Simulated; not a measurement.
# Quasi-random alloys: (S,Se) by DFT and G0W0, part 3 of 3

Aim: follow the gap through quasi-random alloys ((S,Se)).

LDA, HSE06 and G0W0, plane waves, PAW. Known limits of the many-body steps: not at the basis limit; no spin-orbit coupling; coarse k mesh.

So far. Step 10 (Cd4Se3S, x = 0.75 (Se on 6 of 8 S sites): HSE06): The gap stands +1.26 eV against LDA. Step 11 (CdSe, x = 1 (Se on 8 of 8 S sites): LDA): In a supercell the zone is folded, so edges from different points of the primitive zone can meet at one k.

### 11. CdSe, x = 1 (Se on 8 of 8 S sites): LDA (continued)

Level of this step: DFT, LDA, plane waves, PAW; PAW set soft_1.

The electronic bands at the labelled points (eV, zero at the top of the highest nominally filled band):

```csv
point,band 141,band 142,band 143,band 144,band 145,band 146,band 147,band 148
Γ,-0.82,-0.07,0.00,0.00,0.46,2.04,2.74,2.74
halfway,-1.11,-1.01,-0.27,-0.16,1.70,2.63,2.75,2.94
X,-0.75,-0.75,-0.60,-0.60,2.60,2.60,3.47,3.47
jump to Y,-0.75,-0.75,-0.60,-0.60,2.60,2.60,3.47,3.47
halfway,-1.11,-1.01,-0.27,-0.16,1.70,2.63,2.75,2.94
Γ,-0.82,-0.07,0.00,0.00,0.46,2.04,2.74,2.74
halfway,-1.04,-0.71,-0.19,-0.12,1.51,2.73,2.98,3.15
Z,-0.58,-0.58,-0.42,-0.42,2.48,2.48,3.35,3.35
jump to R,-0.99,-0.99,-0.99,-0.99,3.23,3.23,3.23,3.23
halfway,-1.38,-1.38,-0.44,-0.44,2.34,3.44,3.44,3.44
Γ,-0.82,-0.07,0.00,0.00,0.46,2.04,2.74,2.74
```

Symmetry: P6_3mc, No. 186, hexagonal system. Conventional cell: a = 4.247 Å, b = 4.247 Å, c = 6.943 Å, α = 90.00°, β = 90.00°, γ = 120.00°. Nearest to Cd lie 4 Se at 2.60 to 2.61 Å. Nearest to Se lie 4 Cd at 2.60 to 2.61 Å. It derives from CdS. Farther neighbours and most contacts between anions are not listed.

The structure was relaxed with LDA.

### 12. CdSe, x = 1 (Se on 8 of 8 S sites): HSE06

This step: DFT, HSE06, plane waves, PAW; PAW set soft_1.

input.yaml reads:

```yaml
crystal:
  lattice:
    - [-2.1235670336, -3.6781259955, 6.9431292021]
    - [-2.1235670336, -3.6781259955, -6.9431292021]
    - [4.2472640351, -7.356327028, 0.0]
  atoms:
    - { symbol: Cd, position: [0.8332904078, 0.8333973604, 0.8333122318] }
    - { symbol: Cd, position: [0.3332904078, 0.3333973604, 0.8333122318] }
    - { symbol: Cd, position: [0.8332904078, 0.8333973604, 0.3333122318] }
    - { symbol: Cd, position: [0.3332904078, 0.3333973604, 0.3333122318] }
    - { symbol: Cd, position: [0.9166026396, 0.4167095922, 0.1666877682] }
    - { symbol: Cd, position: [0.4166026396, 0.9167095922, 0.1666877682] }
    - { symbol: Cd, position: [0.9166026396, 0.4167095922, 0.6666877682] }
    - { symbol: Cd, position: [0.4166026396, 0.9167095922, 0.6666877682] }
    - { symbol: Se, position: [0.0208746105, 0.6457676579, 0.8333577316] }
    - { symbol: Se, position: [0.5208746105, 0.1457676579, 0.8333577316] }
    - { symbol: Se, position: [0.0208746105, 0.6457676579, 0.3333577316] }
    - { symbol: Se, position: [0.5208746105, 0.1457676579, 0.3333577316] }
    - { symbol: Se, position: [0.1042323421, 0.2291253895, 0.1666422684] }
    - { symbol: Se, position: [0.6042323421, 0.7291253895, 0.1666422684] }
    - { symbol: Se, position: [0.1042323421, 0.2291253895, 0.6666422684] }
    - { symbol: Se, position: [0.6042323421, 0.7291253895, 0.6666422684] }
kpoints:
  mp_grid: { grid: [2, 2, 2] }
  band_path:
    path:
      - [0.0, 0.0, 0.0]
      - [0.5, 0.0, 0.0]
      - [0.0, 0.5, 0.0]
      - [0.0, 0.0, 0.5]
      - [0.5, 0.5, 0.5]
    npoints: 1
hamiltonian:
  xc: hse06
  pseudopotentials: { kind: paw, paw: { folder: soft_1 } }
scf:
  occupations: { method: fixed }
  n_extra_bands: 9
output:
  eigenvalues: true
```

Started as:

```bash
$ dft run input.yaml --threads 4 --pin off --max-ram 17510MiB --backend cpu --events-out ev --progress --plain --runs-dir out
```

Numbers of over 12 decimals in the logs are rounded to 6 here.

What it wrote:

```text
[...]
Crystal: 16 atoms, lattice volume = 433.857 Å³
Basis set: ecut = 420 eV, 8469 PW (Γ)
Bands: 153, of which v1, the nominal top of the filled ones, is band 144 counted from 1 (143 counted from 0)
Symmetry: 16 space group operations
[...]
k-points: 5 of 8
[...]
SCF iter   1: F=—  HF=-109801.373877 eV  |F-HF|=—  |Δ(HF+E_count)|=         —  Δρ=5.22e-2  dr2=1.08e1  ethr=1.00e-1  ⟨swp⟩=6.8  Hψ=1979  notcnv=0
[...]
Fermi energy:    7.259532 eV
[...]
--- Band table (eV; the first three rows and the last of 5) ---
  k-point 0: bands = [... 140 lower, 6.3914, 7.2003, 7.2578, 7.2595, 8.9731, 10.5030, 11.1333, 11.1333, ... 5 higher]
  k-point 1: bands = [... 140 lower, 6.6681, 6.6681, 6.8162, 6.8162, 10.9151, 10.9151, 11.7821, 11.7821, ... 5 higher]
  k-point 2: bands = [... 140 lower, 6.4853, 6.4853, 6.6322, 6.6322, 11.0401, 11.0401, 11.9333, 11.9333, ... 5 higher]
  k-point 4: bands = [... 140 lower, 6.2209, 6.2209, 6.2209, 6.2209, 11.6930, 11.6930, 11.6930, 11.6930, ... 5 higher]
[key lines of the parts left out:]
Free energy (F): -109841.204905 eV
```

The job ended after 4.3 min (4 threads of Arm Neoverse V1, shared host; peak memory 5.1 GiB; 16 min of CPU time).

This step gave:

- gap: 1.714 eV
- valence top at: Γ
- conduction bottom at: Γ
- least direct gap: 1.714 eV

The gap stands +1.25 eV against LDA.

### 13. The series together

Gaps in eV; G0W0 is the gap on the mesh, lowered by the amount that the mesh misses the start's edges, a rough step that assumes the same correction there; * marks bindings not settled in the k mesh.

```
                                  member  atoms  space group   LDA  HSE06  spin-orbit change  G0W0  exciton binding  GW time
       CdS, x = 0 (Se on 0 of 8 S sites)     16       P6_3mc  1.03   2.36                  -  1.87                -   15 min
Cd4SeS3, x = 0.25 (Se on 2 of 8 S sites)     16           Cc  0.83   2.13                  -     -                -        -
  Cd2SeS, x = 0.5 (Se on 4 of 8 S sites)     16           P1  0.68   1.95                  -     -                -        -
Cd4Se3S, x = 0.75 (Se on 6 of 8 S sites)     16           Cc  0.56   1.82                  -     -                -        -
      CdSe, x = 1 (Se on 8 of 8 S sites)     16       P6_3mc  0.46   1.71                  -     -                -        -
```

### 14. What came out

| Quantity | Value |
| --- | --- |
| CdS, x = 0 (Se on 0 of 8 S sites) | LDA 1.03, HSE06 2.36, G0W0 1.87 eV |
| Cd4SeS3, x = 0.25 (Se on 2 of 8 S sites) | LDA 0.83, HSE06 2.13 eV |
| Cd2SeS, x = 0.5 (Se on 4 of 8 S sites) | LDA 0.68, HSE06 1.95 eV |
| Cd4Se3S, x = 0.75 (Se on 6 of 8 S sites) | LDA 0.56, HSE06 1.82 eV |
| CdSe, x = 1 (Se on 8 of 8 S sites) | LDA 0.46, HSE06 1.71 eV |

In words: No sound G0W0 result stands for x = 0.25 (Se on 2 of 8 S sites), x = 0.5 (Se on 4 of 8 S sites), x = 0.75 (Se on 6 of 8 S sites) and x = 1 (Se on 8 of 8 S sites): the run was not made, did not end or was set aside. The structures are generated and relaxed with symmetry kept; the mixed members are model cells. Bands and cutoff are finite, so the gap is not at the basis limit. The miss can reach some tenths of an eV and take either sign; the mesh is an error of its own. The 2×2×2 mesh is coarse for this cell (its supercell is 16 Å along the shortest edge). The RPA ε∞ on it, from the LDA start, is 12.01, 12.95 and 13.06; such meshes misread the long-range screening, most where the gap is narrow. The many-body steps are scalar-relativistic: spin-orbit coupling is not in them.

[Paths, hosts, dates, memory and timing lines, banners, echoed tables and standing remarks are left out of the program output.]

[Logs are printed without paths, hosts, clocks, repeated set-up lines and the standing remarks that a program may print on its own settings, such as how far it seeks lower states.]

[Runs of the session that timed out or met a known fault of the program may be left out.]

[Cells called generated may have been cut or substituted from an entry of the Crystallography Open Database or the Materials Project.]

[Hosts, paths, dates, database ids (printed as entryN), source tags and the programs' standing remarks are cut or masked in the printed files.]
